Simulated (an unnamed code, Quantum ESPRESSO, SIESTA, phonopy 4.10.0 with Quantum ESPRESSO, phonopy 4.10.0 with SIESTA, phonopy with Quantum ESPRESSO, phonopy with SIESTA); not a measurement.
## PbSe2 (P-6m2): converging finite-displacement phonons

Aim: how the phonons of PbSe2 (P-6m2) from displaced cells move with one setting.

Main program and level: Quantum ESPRESSO 7.5; DFT LDA, plane waves, GBRV ultrasoft pseudopotentials (first level).

### Step 1. Set-up

The cell holds 3 atoms: 1 Pb and 2 Se. Cell: a = 3.950 Å, b = 3.950 Å, c = 20.000 Å, α = 90.0°, β = 90.0°, γ = 120.0°. Vacuum lies along c.

Structure file:

```cif
data_structure
_symmetry_space_group_name_H-M 'P 1'
_symmetry_Int_Tables_number 1
_cell_length_a 3.9500
_cell_length_b 3.9500
_cell_length_c 20.0000
_cell_angle_alpha 90.000
_cell_angle_beta 90.000
_cell_angle_gamma 120.000
_cell_volume 270.24
loop_
_atom_site_label
_atom_site_type_symbol
_atom_site_fract_x
_atom_site_fract_y
_atom_site_fract_z
_atom_site_occupancy
Pb1 Pb 0.33333 0.66667 0.50000 1
Se2 Se 0.66667 0.33333 0.58325 1
Se3 Se 0.66667 0.33333 0.41675 1
```

### Step 2. A first look

A cheap run with smearing and empty bands tells whether the crystal has a gap, which sets the smearing width and the k meshes later on.

This step: DFT LDA, scalar-relativistic, plane waves, PAW; PAW set soft_1 (unnamed code).

Contents of input.yaml:

```yaml
crystal:
  lattice:
    - [3.95, 0.0, 0.0]
    - [-1.975, 3.4208, 0.0]
    - [0.0, 0.0, 20.0]
  atoms:
    - { symbol: Pb, position: [0.333333, 0.666667, 0.5] }
    - { symbol: Se, position: [0.666667, 0.333333, 0.58325] }
    - { symbol: Se, position: [0.666667, 0.333333, 0.41675] }
kpoints:
  mp_grid: { grid: [6, 6, 1] }
hamiltonian:
  xc: lda
  pseudopotentials: { kind: paw, paw: { folder: soft_1 }, xc_functional: pbe }
scf:
  occupations: { method: gaussian, width: 0.1 }
output:
  forces: true
  stress: true
  eigenvalues: true
```

On the command line:

```bash
dft run input.yaml --threads 4 --pin off --max-ram 9216MiB --backend cpu --events-out ev --progress --plain --runs-dir out
```

Numbers of over 12 decimals in the logs are rounded to 6 here.

The program printed:

```text
Warning: the atoms were moved onto the symmetric positions of the space group found under crystal.symmetry.tolerance 1.0e-5 (fractional; no operation is sought that the atoms, as they stand in a round, miss by more than twice it, and no atom is moved by as much as it), and the run uses the moved positions. Before a round's move an operation carried an atom to 5.27e-6 Å from where it should land, the largest such dist [...]
Engine: dft, aarch64-unknown-linux-gnu
Pseudopotentials: kind: paw
Pseudopotential: Pb, paw, valence charge 14, recommended cutoff 420 eV (normal), soft_1/Pb.paw
Pseudopotential: Se, paw, valence charge 16, recommended cutoff 420 eV (normal), soft_1/Se.paw
Functional definition: SPW92
  exchange = slater_x
  correlation = pw_c
Crystal: 3 atoms, lattice volume = 270.243 Å³
Basis set: ecut = 420 eV, 5299 PW (Γ)
[...]
E_smearing   = -0.023212  (= −TS)
  E_closure    = 0.000000  (closes the sum)
  Σ components = -22369.722350   (vs F -22369.722350, Δ=0.00e0)
--- Forces (eV/Å), atoms counted from 1 ---
  atom   1  Pb    -0.00000000    -0.00000000     0.00000000
  atom   2  Se     0.00000000     0.00000000     0.61289107
  atom   3  Se     0.00000000     0.00000000    -0.61289107
  max |Σ_I F_I| component: 3.47e-17 eV/Å
--- Stress (GPa, compression-positive) ---
       -0.550883       0.000000       0.000000
       -0.000000      -0.550883       0.000000
        0.000000       0.000000       1.211599
  P = ⅓ Tr σ = 0.0366 GPa (0.366 kbar)
--- Band table (eV; the first three rows and the last of 7) ---
  k-point 0: bands = [... 19 lower, -2.8313, -2.8313, -2.3005, -1.9932, -1.9932, 1.2910, 2.2124, 2.2124, ... 1 higher]
  k-point 1: bands = [... 19 lower, -3.4167, -3.2584, -2.6155, -2.1164, -1.3593, 1.4632, 2.4007, 2.7073, ... 1 higher]
  k-point 2: bands = [... 19 lower, -4.8302, -3.9280, -2.3415, -2.2575, -1.8275, 1.1406, 2.6093, 3.1865, ... 1 higher]
  k-point 6: bands = [... 19 lower, -5.1579, -4.9601, -3.7093, -1.8735, -1.3488, 1.0822, 4.0548, 4.0771, ... 1 higher]
[key lines of the parts left out:]
SCF converged after 9 iterations
Free energy (F): -22369.722350 eV
Fermi energy:    -1.926066 eV
```

It took 1.5 s on 4 threads of Arm Neoverse V2, shared host; peak memory 0.47 GiB.

Worked out from the results:

* gap on the k-mesh: 0 eV
* area per atom: 4.504 Å²

No gap opens on this mesh, so smearing is kept.

### Step 3. Relaxing the cell, Quantum ESPRESSO LDA

A level has its own equilibrium cell, which is sought here; levels that aren't relaxed below take the first one's cell. Plane waves with GBRV ultrasoft potentials: the basis doesn't move with the atoms and converges with the cutoff.

This step: DFT LDA, plane waves, GBRV ultrasoft pseudopotentials (Quantum ESPRESSO 7.5).

Contents of relax.py:

```python
import os
import numpy as np
from ase.io import read, write
from ase.calculators.espresso import Espresso, EspressoProfile
from ase.constraints import FixSymmetry
from ase.optimize import BFGS
from ase.filters import FrechetCellFilter

def calculator(label):
    return Espresso(profile=EspressoProfile(command='mpirun -n 4 pw.x -nk 4', pseudo_dir=os.path.abspath('pseudo')), directory=label,
                    pseudopotentials={'Pb': 'Pb.upf', 'Se': 'Se.upf'}, kpts=(12, 12, 1),
                    input_data=dict(ecutwfc=54.0, ecutrho=324.0, occupations='smearing', smearing='fd', degauss=0.00735, conv_thr=1e-10,
                                    mixing_beta=0.7, electron_maxstep=200, tprnfor=True, tstress=True, disk_io='none'))

atoms = read('POSCAR')
atoms.set_constraint(FixSymmetry(atoms, symprec=1e-3))
atoms.calc = calculator('relax')
opt = BFGS(FrechetCellFilter(atoms, mask=[1, 1, 0, 0, 0, 1]), trajectory='relax.traj')
if not opt.run(fmax=0.002, steps=80):
    raise RuntimeError('relaxation not converged')
print('cell', atoms.cell.cellpar().round(4), 'volume per atom', round(atoms.get_volume() / len(atoms), 4))
```

Contents of POSCAR:

```
Pb Se
 1.0000000000000000
     3.9500000000000002    0.0000000000000000    0.0000000000000000
    -1.9750000000000001    3.4207999999999998    0.0000000000000000
     0.0000000000000000    0.0000000000000000   20.0000000000000000
 Pb  Se 
   1   2
Direct
  0.3333330000000000  0.6666670000000000  0.5000000000000000
  0.6666669999999999  0.3333329999999999  0.5832500000000000
  0.6666669999999999  0.3333329999999999  0.4167500000000001
```

On the command line:

```bash
python relax.py
```

The program printed:

```text
[clock times left out]
Step          Energy          fmax
BFGS:    0    -3406.053250        0.665759
BFGS:    1    -3406.067686        0.600907
BFGS:    2    -3406.166249        0.399146
BFGS:    3    -3406.171420        0.360672
BFGS:    4    -3406.191718        0.063303
BFGS:    5    -3406.192326        0.023019
BFGS:    6    -3406.192431        0.001220
cell [  3.7708   3.7708  20.      90.      90.     120.    ] volume per atom 82.0932
```

Relaxation path:

```csv
step,energy less that of the first step (eV),largest force (eV/Å),volume (Å³)
1,0.0000,0.6658,270.24
2,-0.0144,0.6009,269.51
3,-0.1130,0.1790,257.79
4,-0.1182,0.1827,256.19
5,-0.1385,0.0633,245.75
6,-0.1391,0.0230,245.89
7,-0.1392,0.0012,246.28
```

```csv
cell as run,before,after,change
a (Å),3.950,3.771,-4.5 %
b (Å),3.950,3.771,-4.5 %
```

The atoms that moved most (Å, along periodic axes as changes of fractional coordinates times the final cell, across vacuum about the mean position):

```csv
atom,dx,dy,dz,length
Se3,0.000,0.000,-0.147,0.147
Se2,0.000,0.000,0.147,0.147
```

The relaxed structure:

```
CELL_PARAMETERS angstrom
3.77080 0.00000 0.00000
-1.88540 3.26561 0.00000
0.00000 0.00000 20.00000
ATOMIC_POSITIONS crystal
Pb 0.33333 0.66667 0.50000
Se 0.66667 0.33333 0.59062
Se 0.66667 0.33333 0.40938
```

Numbers from this step:

```
area per atom : 4.105 Å²
```

The cutoff is raised for this step, since the stress converges more slowly than the forces and a low one would shrink the cell.

### Step 4. Forces on displaced atoms, Quantum ESPRESSO LDA (own cell)

At the zone centre all cells move alike, so single atoms of the unit cell are moved, by 0.02 Å along the few directions that symmetry leaves unlike. A plane-wave run of another program serves as the yardstick of the series.

Contents of forces.py:

```python
import os
import numpy as np
from ase.io import read, write
from ase.calculators.espresso import Espresso, EspressoProfile
from glob import glob

def calculator(label):
    return Espresso(profile=EspressoProfile(command='mpirun -n 4 pw.x -nk 4', pseudo_dir=os.path.abspath('pseudo')), directory=label,
                    pseudopotentials={'Pb': 'Pb.upf', 'Se': 'Se.upf'}, kpts=(12, 12, 1),
                    input_data=dict(ecutwfc=40.0, ecutrho=240.0, occupations='smearing', smearing='fd', degauss=0.00735, conv_thr=1e-10,
                                    mixing_beta=0.7, electron_maxstep=200, tprnfor=True, tstress=False, disk_io='none'))

forces = []
for name in sorted(glob('POSCAR-*')):
    atoms = read(name, format='vasp')
    atoms.calc = calculator(name.replace('POSCAR', 'disp'))
    forces.append(atoms.get_forces())
    print(name, 'energy', round(atoms.get_potential_energy(), 6), 'eV  largest force', round(float(abs(forces[-1]).max()), 5), 'eV/A', flush=True)
np.save('forces.npy', np.array(forces))
```

Contents of POSCAR:

```
Pb Se
 1.0000000000000000
     3.7708034863287638    0.0000000000000000    0.0000000000000000
    -1.8854017181643818    3.2656116262733939    0.0000000000000000
     0.0000000000000000    0.0000000000000000   20.0000000000000000
 Pb  Se 
   1   2
Direct
  0.3333333333333334  0.6666666666666666  0.5000000000000000
  0.6666666666666666  0.3333333333333334  0.5906155000000001
  0.6666666666666666  0.3333333333333334  0.4093845000000000
```

Contents of displace.py:

```python
import phonopy
from phonopy.interface.calculator import read_crystal_structure, write_supercells_with_displacements

cell, info = read_crystal_structure('POSCAR', interface_mode='vasp')
ph = phonopy.Phonopy(cell, supercell_matrix=[1, 1, 1], primitive_matrix='P')
ph.generate_displacements(distance=0.02, is_diagonal=False)
write_supercells_with_displacements('vasp', ph.supercell, ph.supercells_with_displacements)
ph.save('phonopy_disp.yaml')
print(len(ph.supercells_with_displacements), 'displaced supercells of', len(ph.supercell), 'atoms')
```

On the command line:

```bash
python displace.py
python forces.py
```

The program printed:

```text
POSCAR-001 energy -3406.184359 eV  largest force 0.07791 eV/A
POSCAR-002 energy -3406.183847 eV  largest force 0.12573 eV/A
POSCAR-003 energy -3406.185002 eV  largest force 0.03896 eV/A
POSCAR-004 energy -3406.184207 eV  largest force 0.08899 eV/A
POSCAR-005 energy -3406.18407 eV  largest force 0.10229 eV/A
```

The largest force components lie between 0.039 and 0.13 eV/Å. The forces are taken at 40 Ry, well under the cutoff of the relaxation, so they carry a larger basis error.

### Step 5. Force constants by phonopy, Quantum ESPRESSO LDA (own cell)

Forces over shifts give the constants, symmetry fills in the rest, and the drift of the forces is removed so that the acoustic modes vanish at Γ.

Contents of phonons.py:

```python
import numpy as np
import phonopy

ph = phonopy.load('phonopy_disp.yaml', produce_fc=False, is_nac=False)
f = np.load('forces.npy')
ph.forces = f - f.mean(axis=1, keepdims=True)
ph.produce_force_constants()
ph.symmetrize_force_constants()
ph.run_qpoints([[0, 0, 0]])
print('THz', np.round(ph.qpoints.frequencies[0], 3))
ph.set_irreps([0, 0, 0], degeneracy_tolerance=0.05)
ph.show_irreps()
```

On the command line:

```bash
python phonons.py
```

The program printed:

```text
THz [-1.641 -1.641 -0.    -0.     0.     3.26   3.26   4.137  4.464]

-------------------------------
  Irreducible representations
-------------------------------
q-point: [0. 0. 0.]
Point group: -6m2
Point group at q-point: -6m2

Original rotation matrices:

     1         2         3         4         5         6
 --------  --------  --------  --------  --------  --------
  1  0  0  -1  1  0   0 -1  0   1  0  0  -1  1  0   0 -1  0
  0  1  0  -1  0  0   1 -1  0   0  1  0  -1  0  0   1 -1  0
  0  0  1   0  0 -1   0  0  1   0  0 -1   0  0  1   0  0 -1

     7         8         9        10        11        12
 --------  --------  --------  --------  --------  --------
  0 -1  0   1  0  0  -1  1  0   0 -1  0   1  0  0  -1  1  0
 -1  0  0   1 -1  0   0  1  0  -1  0  0   1 -1  0   0  1  0
  0  0 -1   0  0  1   0  0 -1   0  0  1   0  0 -1   0  0  1

Transformation matrix:

 1.000 -0.000  0.000
 0.000  1.000  0.000
 0.000  0.000  1.000

Rotation matrices after transformation matrix:

     E        S3        C3        sgh       C3        S3
 --------  --------  --------  --------  --------  --------
  1  0  0  -1  1  0   0 -1  0   1  0  0  -1  1  0   0 -1  0
  0  1  0  -1  0  0   1 -1  0   0  1  0  -1  0  0   1 -1  0
  0  0  1   0  0 -1   0  0  1   0  0 -1   0  0  1   0  0 -1

    C'2       sgv       C'2       sgv       C'2       sgv
 --------  --------  --------  --------  --------  --------
  0 -1  0   1  0  0  -1  1  0   0 -1  0   1  0  0  -1  1  0
 -1  0  0   1 -1  0   0  1  0  -1  0  0   1 -1  0   0  1  0
  0  0 -1   0  0  1   0  0 -1   0  0  1   0  0 -1   0  0  1

Character table:

  1 (  -1.641): E''
    ( 2,   0.0) ( 1,   0.0) ( 1, 180.0) ( 2, 180.0) ( 1, 180.0) ( 1,   0.0)
    ( 0,   0.0) ( 0,   0.0) ( 0,   0.0) ( 0,   0.0) ( 0,   0.0) ( 0,   0.0)

  3 (  -0.000): Not found. Try adjusting tolerance value in IRREPS.
    ( 3,   0.0) ( 2, 180.0) ( 0,   0.0) ( 1,   0.0) ( 0,   0.0) ( 2, 180.0)
    ( 1, 180.0) ( 1,   0.0) ( 1, 180.0) ( 1,   0.0) ( 1, 180.0) ( 1,   0.0)

  6 (   3.260): E'
    ( 2,   0.0) ( 1, 180.0) ( 1, 180.0) ( 2,   0.0) ( 1, 180.0) ( 1, 180.0)
    ( 0,   0.0) ( 0,   0.0) ( 0,   0.0) ( 0,   0.0) ( 0,   0.0) ( 0,   0.0)

  8 (   4.137): A2''
    ( 1,   0.0) ( 1, 180.0) ( 1,   0.0) ( 1, 180.0) ( 1,   0.0) ( 1, 180.0)
    ( 1, 180.0) ( 1,   0.0) ( 1, 180.0) ( 1,   0.0) ( 1, 180.0) ( 1,   0.0)

  9 (   4.464): A1'
    ( 1,   0.0) ( 1,   0.0) ( 1,   0.0) ( 1,   0.0) ( 1,   0.0) ( 1,   0.0)
    ( 1,   0.0) ( 1,   0.0) ( 1,   0.0) ( 1,   0.0) ( 1,   0.0) ( 1,   0.0)
```

Worked out from the results:

```
highest optical zone-centre mode (no LO-TO term) : 148.9 cm⁻¹
lowest optical zone-centre mode                  : -54.74 cm⁻¹
```

No LO-TO term; unit eigenvectors of the mass-weighted matrix. The modes at Γ (shares of kinetic energy by element, %) (negative means imaginary):

```csv
mode,frequency (cm⁻¹),Pb %,Se %
1,-54.7,0,100
2,-54.7,0,100
3,0.0,57,43
4,0.0,57,43
5,0.0,57,43
6,108.7,43,57
7,108.7,43,57
8,138.0,43,57
9,148.9,0,100
```

Displacements in mode 1 (-54.7 cm⁻¹), the largest set to 1:
```
Pb1  0.00  0.00  0.00
Se2  1.00 -0.27  0.00
Se3 -1.00  0.27  0.00
```

Displacements in mode 9 (148.9 cm⁻¹), the largest set to 1:
```
Pb1  0.00  0.00  0.00
Se2  0.00  0.00  1.00
Se3  0.00  0.00 -1.00
```

The lowest optical mode at Γ is imaginary, 55i cm⁻¹.

### Step 6. Forces on displaced atoms, energy shift 0.001 Ry

The energy shift sets how far the orbitals reach: a small one means longer, softer and dearer orbitals. Strictly confined atomic orbitals (SZ) keep the basis small; forces then carry an error of the basis and a ripple from the real-space grid.

This step: DFT LDA, numerical atomic orbitals (SZ), PseudoDojo norm-conserving pseudopotentials converted to PSML (SIESTA 5.4.2).

Contents of forces.py:

```python
import os
import numpy as np
from ase.io import read, write
from ase.units import Rydberg
from ase.calculators.siesta import Siesta
from ase.calculators.siesta.parameters import Species
from glob import glob

def calculator(label):
    return Siesta(label='siesta', directory=label, command='mpirun -n 4 siesta < PREFIX.fdf > PREFIX.out', xc='PW92', basis_set='SZ',
                  energy_shift=0.001 * Rydberg, mesh_cutoff=800 * Rydberg, spin='non-polarized', pseudo_path=os.path.abspath('pseudo'), symlink_pseudos=True,
                  species=[Species(symbol=e, basis_set='SZ', pseudopotential=e + '.psml') for e in ['Pb', 'Se']],
                  fdf_arguments={'kgrid.MonkhorstPack': ['15 0 0 0.0', '0 15 0 0.0', '0 0 1 0.0'], 'SCF.DM.Tolerance': 1e-6, 'MaxSCFIterations': 200, 'SCF.MustConverge': True,
                                 'ElectronicTemperature': '0.1 eV', 'SCF.Mixer.Weight': 0.2, 'SCF.Mixer.History': 8, 'Diag.ParallelOverK': True,
                                 'Grid.CellSampling': ['0.5 0.5 0.0', '0.5 0.0 0.5', '0.0 0.5 0.5']})

forces = []
for name in sorted(glob('POSCAR-*')):
    atoms = read(name, format='vasp')
    atoms.calc = calculator(name.replace('POSCAR', 'disp'))
    forces.append(atoms.get_forces())
    print(name, 'energy', round(atoms.get_potential_energy(), 6), 'eV  largest force', round(float(abs(forces[-1]).max()), 5), 'eV/A', flush=True)
np.save('forces.npy', np.array(forces))
```

POSCAR is that of step 4.

displace.py is that of step 4.

On the command line:

```bash
python displace.py
python forces.py
```

The program printed:

```text
POSCAR-001 energy -8503.504903 eV  largest force 1.29568 eV/A
POSCAR-002 energy -8503.504363 eV  largest force 1.39668 eV/A
POSCAR-003 energy -8503.505962 eV  largest force 1.29529 eV/A
POSCAR-004 energy -8503.52946 eV  largest force 1.25882 eV/A
POSCAR-005 energy -8503.480433 eV  largest force 1.4331 eV/A
```

The largest force components lie between 1.3 and 1.4 eV/Å.

### Step 7. Force constants by phonopy, energy shift 0.001 Ry

phonons.py is that of step 5.

On the command line:

```bash
python phonons.py
```

The program printed:

```text
THz [-0.     0.     0.     1.433  1.433  4.439  4.439  5.122  5.175]

-------------------------------
  Irreducible representations
-------------------------------
q-point: [0. 0. 0.]
Point group: -6m2
Point group at q-point: -6m2

Original rotation matrices:

     1         2         3         4         5         6
 --------  --------  --------  --------  --------  --------
  1  0  0  -1  1  0   0 -1  0   1  0  0  -1  1  0   0 -1  0
  0  1  0  -1  0  0   1 -1  0   0  1  0  -1  0  0   1 -1  0
  0  0  1   0  0 -1   0  0  1   0  0 -1   0  0  1   0  0 -1

     7         8         9        10        11        12
 --------  --------  --------  --------  --------  --------
[...]
Transformation matrix:

 1.000 -0.000  0.000
 0.000  1.000  0.000
 0.000  0.000  1.000

Rotation matrices after transformation matrix:

     E        S3        C3        sgh       C3        S3
 --------  --------  --------  --------  --------  --------
[...]
C'2       sgv       C'2       sgv       C'2       sgv
 --------  --------  --------  --------  --------  --------
[...]
-1  0  0   1 -1  0   0  1  0  -1  0  0   1 -1  0   0  1  0
  0  0 -1   0  0  1   0  0 -1   0  0  1   0  0 -1   0  0  1

Character table:

  1 (  -0.000): Not found. Try adjusting tolerance value in IRREPS.
    ( 3,   0.0) ( 2, 180.0) ( 0,   0.0) ( 1,   0.0) ( 0,   0.0) ( 2, 180.0)
    ( 1, 180.0) ( 1,   0.0) ( 1, 180.0) ( 1,   0.0) ( 1, 180.0) ( 1,   0.0)

  4 (   1.433): E''
    ( 2,   0.0) ( 1,   0.0) ( 1, 180.0) ( 2, 180.0) ( 1, 180.0) ( 1,   0.0)
[...]
6 (   4.439): E'
[...]
8 (   5.122): A1'
[...]
9 (   5.175): A2''
    ( 1,   0.0) ( 1, 180.0) ( 1,   0.0) ( 1, 180.0) ( 1,   0.0) ( 1, 180.0)
    ( 1, 180.0) ( 1,   0.0) ( 1, 180.0) ( 1,   0.0) ( 1, 180.0) ( 1,   0.0)
```

The highest optical mode goes from 149 cm⁻¹ in the first run to 173 cm⁻¹ in the same cell. The imaginary modes of the first level are gone.

### Step 8. The two compared: Quantum ESPRESSO LDA GBRV ultrasoft 40 (own cell) and SIESTA LDA SZ, shift 0.001 Ry

Modes are matched by rank at each shared wavevector, so modes of unlike symmetry can be paired where their order differs.

Numbers from this step:

* root-mean-square difference: 65.55 cm⁻¹
* largest difference: 102.6 cm⁻¹

Mode numbers are those of the first run; the acoustic modes at Γ are left out. Frequencies side by side, by row:

```csv
q (reciprocal lattice),mode,Quantum ESPRESSO LDA GBRV ultrasoft 40 (own cell) (cm⁻¹),"SIESTA LDA SZ, shift 0.001 Ry (cm⁻¹)"
0 0 0,1,-54.74,47.82
0 0 0,2,-54.74,47.82
0 0 0,6,108.7,148.1
0 0 0,7,108.7,148.1
0 0 0,8,138,170.9
0 0 0,9,148.9,172.6
```

The largest difference on the solved modes is 102.6 cm⁻¹, 69 % of the first level's highest frequency, between 55i and 48 cm⁻¹ as paired by rank.

### Step 9. Forces on displaced atoms, energy shift 0.005 Ry

forces.py: that of step 6 with these lines changed.

```diff
@@ -10,3 +10,3 @@
     return Siesta(label='siesta', directory=label, command='mpirun -n 4 siesta < PREFIX.fdf > PREFIX.out', xc='PW92', basis_set='SZ',
-                  energy_shift=0.001 * Rydberg, mesh_cutoff=800 * Rydberg, spin='non-polarized', pseudo_path=os.path.abspath('pseudo'), symlink_pseudos=True,
+                  energy_shift=0.005 * Rydberg, mesh_cutoff=800 * Rydberg, spin='non-polarized', pseudo_path=os.path.abspath('pseudo'), symlink_pseudos=True,
                   species=[Species(symbol=e, basis_set='SZ', pseudopotential=e + '.psml') for e in ['Pb', 'Se']],
```

POSCAR is that of step 6.

displace.py is that of step 6.

On the command line:

```bash
python displace.py
python forces.py
```

The program printed:

```text
POSCAR-001 energy -8501.628675 eV  largest force 1.08864 eV/A
POSCAR-002 energy -8501.628115 eV  largest force 1.19003 eV/A
POSCAR-003 energy -8501.629722 eV  largest force 1.0882 eV/A
POSCAR-004 energy -8501.649154 eV  largest force 1.05381 eV/A
POSCAR-005 energy -8501.608252 eV  largest force 1.22438 eV/A
```

The largest force components lie between 1.1 and 1.2 eV/Å.

(Part 1 of 2 ends here.)

[Host names and launcher messages were left out of these logs when they were recorded.]

[Logs are printed without paths, hosts, clocks, repeated set-up lines and the standing remarks that a program may print on its own settings, such as how far it seeks lower states.]

[Hosts, paths, dates, database ids (printed as entryN), source tags and the programs' standing remarks are cut or masked in the printed files.]
